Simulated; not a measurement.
# From PBEsol to G0W0: GeH (hydrogen-terminated (111) film, 2 layers), part 2 of 2

Aim: the quasiparticle gap of GeH (hydrogen-terminated (111) film, 2 layers), starting from PBEsol.

PBEsol, then G0W0 on it, plane waves, PAW. Known limits of the many-body steps: finite bands, screening cutoff and k mesh; no spin-orbit coupling in G0W0.

So far. Step 3 (Bands along the symmetry lines): Over mesh and path the gap is 1.226 eV, direct, at k = Γ. The program's warnings for this run: xc potential rough in thin density.

## 4. G0W0 on the 6×6×1 mesh

G0W0 replaces the xc potential by a self-energy built once from the orbitals of the start. Levels are corrected in the window of bands that the input names, at points of the mesh.

This step: G0W0 on PBEsol, plane waves, PAW; PAW set soft_1.

input.yaml

```yaml
crystal:
  lattice:
    - [4.000810168, 0.0, 0.0]
    - [2.000405084, 3.4648032412, 0.0]
    - [0.0, 0.0, 30.9]
  atoms:
    - { symbol: Ge, position: [0.6666666667, 0.6666666667, 0.4880669943] }
    - { symbol: Ge, position: [0.0, 1.0, 0.5119330057] }
    - { symbol: H, position: [0.6666666667, 0.6666666667, 0.4380182977] }
    - { symbol: H, position: [0.0, 1.0, 0.5619817023] }
  periodic: [true, true, false]
kpoints:
  mp_grid: { grid: [6, 6, 1] }
hamiltonian:
  xc: pbesol
  pseudopotentials: { kind: paw, paw: { folder: soft_1 }, xc_functional: pbe }
scf:
  occupations: { method: fixed }
  convergence: { dr2_threshold: 1.0e-10 }
gw:
  n_empty_bands: 631
  ecut_chi: 75.0
  qp_bands: [v2, c2]
  qp_kpoints: band_edges
  screening: { model: contour_deformation }
```

Command:

```
$ dft run input.yaml --threads 3 --pin off --max-ram 92160MiB --backend cuda --events-out ev --progress --plain --runs-dir out --devices 1 --max-vram 13GiB
```

Numbers of over 12 decimals in the logs are rounded to 6 here.

Output:

```text
GPUs: using 1 of 1 available (devices: 1).
[...]
GPU FFT provider: cuFFT
GPU libraries: cuBLAS 13.8.2, cuFFT 12.4.0, cuSOLVER 12.3.4
Crystal: 4 atoms, lattice volume = 428.336 Å³
Basis set: ecut = 420 eV, 8419 PW (Γ)
Bands: 19, of which v1, the nominal top of the filled ones, is band 15 counted from 1 (14 counted from 0)
Symmetry: 12 space group operations
[...]
k-points: 7 of 36
[...]
GPU buffer pool allocated for 157464 grid points (all kernels)
[...]
SCF iter   1: F=—  HF=-8538.303749 eV  |F-HF|=—  |Δ(HF+E_count)|=         —  Δρ=2.13e-2  dr2=1.68e0  ethr=3.10e-3  ⟨swp⟩=6.7  Hψ=642  notcnv=0  defer=9
[...]
SCF iter   9: F=-8537.787209 eV  HF=-8537.787209 eV  |F-HF|=4.91e-11  |Δ(HF+E_count)|=   1.43e-9  Δρ=7.57e-8  dr2=2.05e-11  ethr=1.00e-12  ⟨swp⟩=12.0  Hψ=777  notcnv=0
SCF 1 converged in 9 iterations: F = -8537.787209 eV  dr2 = 2.05e-11
[...]
NSCF: frozen V_eff on 7 k-points
the band table was solved once the SCF had ended and its energy, with any forces and stress, was formed, with the checks that follow a solve (961 applications of the Hamiltonian). They found nothing against the state; the energy, forces and stress were not computed again (output.eigenvalues in the input reference)
[...]
G₀W₀ screening: q 1/7
[... further progress lines ...]
SCF converged after 9 iterations
Free energy (F): -8537.787209 eV
[...]
Internal energy: -8537.787209 eV  (E = F + TS)
E sigma→0 (E₀):  -8537.787209 eV
Fermi energy:    -4.843838 eV
[...]
--- Band table (eV; the first three rows and the last of 7) ---
  k-point 0: bands = [... 11 lower, -11.1230, -7.3154, -4.8438, -4.8438, -3.6176, -1.0615, -0.6769, -0.6769]
  k-point 1: bands = [... 11 lower, -11.1518, -7.3463, -6.9018, -5.3886, -2.3454, -0.8013 (-0.8013°), -0.6458, 0.1622]
  k-point 2: bands = [... 11 lower, -11.7165, -8.3878, -7.4688, -6.1364, -2.7713, -0.6516, -0.2289, 0.8169]
  k-point 6: bands = [... 11 lower, -13.3433, -8.2614, -7.9296, -7.9296, -0.6259, -0.2737, -0.2737, 2.1412]
  ° read free of the cell's end (the report's vacuum.weakly_bound_levels)
--- G₀W₀: contour deformation, 7 samples at zero and on the imaginary axis and 2 off it, 36 q-points, 631 empty bands' worth ---
  eigenvalues of the whole cell's RPA ε∞ on this k-mesh (on a slab, of 1 + 4πα/V) = 1.1161, 4.1480, 4.1480; static W/v taken at q = 0 is 0.480380
  gw.qp_kpoints: band_edges: 5 of 7 stored k-points solved, in 1 pass; an edge of the gap read off the rows below is read off those points alone
    valence top: of the k-points left out ik 5 came nearest to being solved in a further pass, in band 15 (counted from 1, as in the quasiparticle table): it holds the edge there only if its correction is more favourable than any solved in that band by at least 2.430 eV; those differ by 0.088 eV
    conduction bottom: of the k-points left out ik 5 came nearest to being solved in a further pass, in band 16 (counted from 1, as in the quasiparticle table): it holds the edge there only if its correction is more favourable than any solved in that band by at least 2.184 eV; those differ by 0.184 eV
  `?` marks the rows in doubt; gw_qp.tsv's column doubts and the gw_qp event give each row's grounds
    ik  band        ε_KS         Σx   Σc(E_QP)       V_xc       Z   E_QP_lin       E_QP  E_QP is
     0    14     -4.8438   -15.4570     0.8488   -14.1370  0.7018    -5.3340    -5.3151  root
     0    15     -4.8438   -15.4570     0.8488   -14.1370  0.7018    -5.3340    -5.3151  root
     0    16     -3.6176   -10.3999    -3.1906   -14.2124  0.7115    -2.9584    -2.9957  root
     0    17     -1.0615    -3.2218    -2.5447    -6.1357  0.7581    -0.6823    -0.6923  root
     1    14     -6.9018   -15.2664     1.5043   -13.2418  0.6802    -7.4507    -7.4221  root
     1    15     -5.3886   -15.2251     1.0136   -13.7151  0.6970    -5.9060    -5.8850  root
     1    16     -2.3454    -8.7777    -3.4695   -12.7916  0.7064    -1.7742    -1.8010  root
     1    17     -0.8013    -3.7242    -2.7651    -6.9263  0.7494    -0.3489    -0.3643  root
     2    14     -7.4688   -16.1895     2.6532   -12.6157  0.6767    -8.4998    -8.3894  root ?
     2    15     -6.1364   -15.1748     1.3391   -13.2969  0.6891    -6.7009    -6.6751  root
     2    16     -2.7713    -7.8350    -3.4004   -11.7170  0.7110    -2.2699    -2.2898  root
     2    17     -0.6516    -4.7261    -3.4536    -8.6422  0.7208    -0.1708    -0.1891  root
     3    14     -7.6488   -16.0815     2.6607   -12.5156  0.6744    -8.6594    -8.5540  root ?
     3    15     -6.4266   -15.1833     1.4706   -13.1589  0.6866    -7.0089    -6.9805  root
     3    16     -2.8985    -8.0641    -3.3971   -11.9397  0.7096    -2.4006    -2.4201  root
     3    17     -1.1293    -4.6743    -3.4179    -8.5156  0.7216    -0.6909    -0.7058  root
     4    14     -7.4739   -16.1286     2.6448   -12.5659  0.6764    -8.5012    -8.3918  root ?
     4    15     -6.5005   -14.7577     1.4098   -12.7886  0.6850    -7.0894    -7.0598  root
     4    16     -1.0448    -5.6398    -3.3513    -9.4290  0.7200    -0.5907    -0.6069  root
     4    17     -0.9869    -8.5947    -3.9899   -13.1836  0.6884    -0.3511    -0.3879  root
```

It took 37 s on 1 × NVIDIA H100 80GB HBM3 (shared by 6 runs) with 3 threads of AMD EPYC 7R13 (Zen 3), shared host; peak memory 2.3 GiB; 45 s of CPU time.

Numbers from this step:

| Property | Result |
| --- | --- |
| bands summed | 646 |
| plane waves in the screening matrix | 613 |
| q-points in the mesh | 36 |
| G0W0 gap over the corrected points | 2.319 eV |
| k of the valence top | 0, 0, 0 |
| k of the conduction bottom | 0, 0, 0 |
| starting gap on the mesh | 1.226 eV |
| Z at the valence top | 0.7018 |
| Z at the conduction bottom | 0.7115 |
| least direct G0W0 gap over the corrected points | 2.319 eV |

Over 5 of 7 irreducible mesh points the G0W0 gap is 2.319 eV, direct, at k = Γ. The PBEsol gap of this run on the mesh is 1.226 eV. The two states that bound the G0W0 gap lie that far apart at the start, so the correction of the gap is 2.319 − 1.226 = +1.093 eV. The program marks 3 of the 20 corrected levels as in doubt (energies apart), neither edge state among them.

Labels follow the order of the start: v1 is the top filled band, c1 the lowest empty one; levels that stay degenerate share a row, the window can cut a multiplet, doubted levels are not marked in this list, bands outside the window were not corrected, and the list may be a part of the corrected levels. Levels before and after the correction, in eV, zero at the valence-band top of each column:

```
           conduction bottom  valence top
Kohn-Sham               1.23         0.00
     G0W0               2.32         0.00
```

```
             level  occupation  energy (eV)
Kohn-Sham  Γ v2-v1           2        0.000
Kohn-Sham     Γ c1           0        1.226
Kohn-Sham     Γ c2           0        3.782
     G0W0  Γ v2-v1           2        0.000
     G0W0     Γ c1           0        2.319
     G0W0     Γ c2           0        4.623
```

The parts of the quasiparticle energy for the two states that bound the G0W0 gap, in eV on the run's own scale (QP = start + Σx + Σc − Vxc, with Σc at the quasiparticle energy):

```
             edge  k  band   start       Σx      Σc      Vxc      Z      QP
      valence top  Γ    14  −4.844  −15.457   0.849  −14.137  0.702  −5.315
conduction bottom  Γ    16  −3.618  −10.400  −3.191  −14.212  0.712  −2.996
```

## 5. Spin-orbit coupling in PBEsol

This run has two-component orbitals with spin-orbit coupling.

This step: DFT, PBEsol with spin-orbit coupling, plane waves, PAW; PAW set soft_1.

input.yaml

```yaml
crystal:
  lattice:
    - [4.000810168, 0.0, 0.0]
    - [2.000405084, 3.4648032412, 0.0]
    - [0.0, 0.0, 30.9]
  atoms:
    - { symbol: Ge, position: [0.6666666667, 0.6666666667, 0.4880669943] }
    - { symbol: Ge, position: [0.0, 1.0, 0.5119330057] }
    - { symbol: H, position: [0.6666666667, 0.6666666667, 0.4380182977] }
    - { symbol: H, position: [0.0, 1.0, 0.5619817023] }
  periodic: [true, true, false]
kpoints:
  mp_grid: { grid: [6, 6, 1] }
  band_path:
    path: [[0.0, 0.0, 0.0], [0.5, 0.0, 0.0], [0.6666666667, 0.3333333333, 0.0]]
    npoints: 1
hamiltonian:
  xc: pbesol
  pseudopotentials: { kind: paw_fr, paw: { folder: soft_1 }, xc_functional: pbe }
scf:
  occupations: { method: fermi_dirac, width: 0.02 }
  n_extra_bands: 10
magnetization:
  noncollinear: true
  spin_orbit: true
output:
  eigenvalues: true
  forces: true
  stress: true
```

Output:

```text
[...]
GPUs: using 1 of 1 available (devices: 1).
[...]
non-collinear run that drives no moment, with spin-orbit: no starting moment large enough to seed its density (crystal.atoms[].spin), no starting occupations that ask for one, no magnetisation constraint and no magnetic field, so the semilocal B_xc is pinned to zero
[...]
GPU FFT provider: cuFFT
GPU libraries: cuBLAS 13.8.2, cuFFT 12.4.0, cuSOLVER 12.3.4
Crystal: 4 atoms, lattice volume = 428.336 Å³
Basis set: ecut = 420 eV, 8419 PW (Γ), exchange–correlation on 54×54×432 points (8 copies of the dense FFT grid, shifted against one another)
Bands: 40, of which v1, the nominal top of the filled ones, is band 30 counted from 1 (29 counted from 0)
Symmetry: 12 space group operations + 12 with time reversal
[...]
k-points: 7 of 36
Projection manifold: j_resolved (fully-relativistic pseudo-atomic orbitals)
[...]
GPU buffer pool allocated for 157464 grid points (all kernels)
[...]
SCF iter   1: F=—  HF=-8538.494309 eV  |F-HF|=—  |Δ(HF+E_count)|=         —  Δρ=2.13e-2  dr2=1.69e0  dr2_m=0.00e0 (ungated)  ethr=3.10e-3  |M|=0.00e0 ∫|m|=0.00e0 μB  |m|>n=0.0e0 m-floor=0.0e0 τ_xc=0.0e0  β_m=0.30  ⟨swp⟩=13.3  Hψ=942  notcnv=0
[...]
SCF iter   8: F=-8537.975478 eV  HF=-8537.975478 eV  |F-HF|=1.48e-8  |Δ(HF+E_count)|=   2.29e-7  Δρ=7.85e-7  dr2=2.71e-9  dr2_m=0.00e0 (ungated)  ethr=3.33e-10  |M|=0.00e0 ∫|m|=0.00e0 μB  |m|>n=0.0e0 m-floor=0.0e0 τ_xc=0.0e0  ⟨swp⟩=22.4  Hψ=1000  notcnv=0
SCF 1 converged in 8 iterations: F = -8537.975478 eV  dr2 = 2.71e-9
[...]
SCF converged after 8 iterations
Magnetization: |M| = 0.0000 μB,  M = (+0.0000, +0.0000, +0.0000) μB
Absolute magnetization: 0.0000 μB (∫|m|)
  site 0: m = (+0.0000, +0.0000, +0.0000) μB, |m| = 0.0000 μB  (R = 0.64 Å)
  site 1: m = (+0.0000, +0.0000, +0.0000) μB, |m| = 0.0000 μB  (R = 0.64 Å)
  site 2: m = (+0.0000, +0.0000, +0.0000) μB, |m| = 0.0000 μB  (R = 0.64 Å)
  site 3: m = (+0.0000, +0.0000, +0.0000) μB, |m| = 0.0000 μB  (R = 0.64 Å)
Free energy (F): -8537.975478 eV
[...]
Internal energy: -8537.975478 eV  (E = F + TS)
E sigma→0 (E₀):  -8537.975478 eV
Fermi energy:    -4.181514 eV
[...]
--- Forces (eV/Å), atoms counted from 1 ---
  atom   1  Ge     0.00000000     0.00000000    -0.01573725
  atom   2  Ge     0.00000000    -0.00000000     0.01573725
  atom   3  H      0.00000000    -0.00000000     0.00790305
  atom   4  H     -0.00000000     0.00000000    -0.00790305
  max |Σ_I F_I| component: 9.25e-18 eV/Å
--- 2D stress c σ (N/m, compression-positive) ---
        0.153735      -0.000000       0.000000
        0.000000       0.153735       0.000000
        0.000000       0.000000       0.000000
  P = ½ c Tr σ = 0.1537 N/m
--- Band table (eV; the first three rows and the last of 7) ---
  k-point 0: bands = [... 26 lower, -4.9406, -4.9406, -4.7466, -4.7466, -3.6165, -3.6165, -1.0672 (-1.0673°), -1.0672 (-1.0673°), ... 6 higher]
  k-point 1: bands = [... 26 lower, -6.9011, -6.9011, -5.3870, -5.3870, -2.3457, -2.3457, -0.8026 (-0.8026°), -0.8026 (-0.8026°), ... 6 higher]
  k-point 2: bands = [... 26 lower, -7.4713, -7.4713, -6.1349, -6.1349, -2.7704, -2.7704, -0.6510, -0.6510, ... 6 higher]
  k-point 6: bands = [... 26 lower, -7.9416, -7.9416, -7.9113, -7.9113, -0.6254, -0.6254, -0.2840, -0.2840, ... 6 higher]
  ° read free of the cell's end (the report's vacuum.weakly_bound_levels)
```

Elapsed: 12 s, on 1 × NVIDIA H100 80GB HBM3 (shared by 6 runs) with 3 threads; peak memory 1 GiB.

Numbers from this step:

```
gap                             : 1.130 eV
valence top at                  : Γ
conduction bottom at            : Γ
least direct gap                : 1.130 eV
cell height                     : 30.9 Å
thickness between outer atoms   : 3.830 Å
ionisation potential (top face) : 4.746 eV
electron affinity (top face)    : 3.616 eV
```

Over mesh and listed points the gap is 1.130 eV, direct, at k = Γ. PBEsol+SOC against PBEsol: 1.130 − 1.226 = −0.096 eV, with the same mesh, set of files (read in its fully relativistic form for the spin-orbit run) and cutoff, and both edges at the same k points. The spin-orbit run sees mesh and listed points alone, so its gap is an upper bound: the coupling can move an edge off these points, and the change over the zone, its sign included where it is small, is not known.

## 6. Side by side

Each gap is the least one over the points named; times are wall times on shared hosts, not benchmarks. A G0W0 time includes the run's own self-consistent start. Runs with listed points see these and the mesh alone, so an edge that moves elsewhere is missed. Rows marked * are further runs, not shown as steps, whose inputs differ from the G0W0 step on the same start in the columns given; solver thresholds can differ too. Rows marked ? have an edge level that the program doubts.

```
        level   mesh       files, cutoff  bands summed, screening                          points  gap (eV)  valence top  conduction bottom  least direct gap (eV)  time
       PBEsol  6×6×1  soft_1 PAW, 420 eV                        -                   mesh and path     1.226            Γ                  Γ                  1.226  12 s
   PBEsol+SOC  6×6×1  soft_1 PAW, 420 eV                        -          mesh and listed points     1.130            Γ                  Γ                  1.130  12 s
G0W0@PBEsol*?  6×6×1  soft_1 PAW, 420 eV               270, 41 eV  5 of 7 irreducible mesh points     2.224            Γ                  Γ                  2.224  23 s
  G0W0@PBEsol  6×6×1  soft_1 PAW, 420 eV               646, 75 eV  5 of 7 irreducible mesh points     2.319            Γ                  Γ                  2.319  37 s
```

## 7. Outcome

| Property | Result |
| --- | --- |
| PBEsol gap over mesh and path | 1.226 eV, direct, at k = Γ |
| G0W0@PBEsol gap over 5 of 7 irreducible mesh points | 2.319 eV, direct, at k = Γ |
| PBEsol+SOC gap over mesh and listed points | 1.130 eV |
| GW settings | 6×6×1 mesh, 631 empty bands, screening to 75 eV, PAW set soft_1 files |
| known limits | finite bands, screening cutoff and k mesh; no spin-orbit coupling in G0W0 |

What this shows: Over 5 of 7 irreducible mesh points the G0W0 gap is 2.319 eV, direct, at k = Γ. The PBEsol gap of this run on the mesh is 1.226 eV. The two states that bound the G0W0 gap lie that far apart at the start, so the correction of the gap is 2.319 − 1.226 = +1.093 eV. The valence state moves by −5.315 − (−4.844) = −0.471 eV and the conduction state by −2.996 − (−3.618) = +0.622 eV, on the run's own scale; how far single levels stand from their limit in bands is not shown. Both edges that PBEsol shows over mesh and path lie at k points where levels were corrected. Levels at other points were not corrected, so a lower G0W0 gap elsewhere in the zone is not ruled out. From 270 bands and 41 eV to 646 bands and 75 eV the gap moves by 2.319 − 2.224 = +0.095 eV; bands and screening cutoff rise together, so their parts are not told apart. Two runs can't test a law of convergence, so the limit is not known. PBEsol+SOC against PBEsol: 1.130 − 1.226 = −0.096 eV, with the same mesh, set of files (read in its fully relativistic form for the spin-orbit run) and cutoff, and both edges at the same k points. The spin-orbit run sees mesh and listed points alone, so its gap is an upper bound: the coupling can move an edge off these points, and the change over the zone, its sign included where it is small, is not known. What spin-orbit coupling does to the G0W0 levels was not computed, so no sum with the G0W0 gap is formed. For the G0W0 step: the program marks 3 of the 20 corrected levels as in doubt (energies apart), neither edge state among them. The G0W0 runs are scalar-relativistic. No pair of G0W0 runs that differ in the mesh alone is shown (6×6×1 is a supercell whose nearest images lie 24 Å apart), so the error from the mesh is not known here. G0W0 is shown with one set of atomic data (soft_1 PAW), so the error from the files is not known here.

[Paths, hosts, dates, memory and timing lines, banners, echoed tables and standing remarks are left out of the program output.]

[Logs are printed without paths, hosts, clocks, repeated set-up lines and the standing remarks that a program may print on its own settings, such as how far it seeks lower states.]

[Runs of the session that timed out or met a known fault of the program may be left out.]

[Cells called generated may have been cut or substituted from an entry of the Crystallography Open Database or the Materials Project.]

[Hosts, paths, dates, database ids (printed as entryN), source tags and the programs' standing remarks are cut or masked in the printed files.]
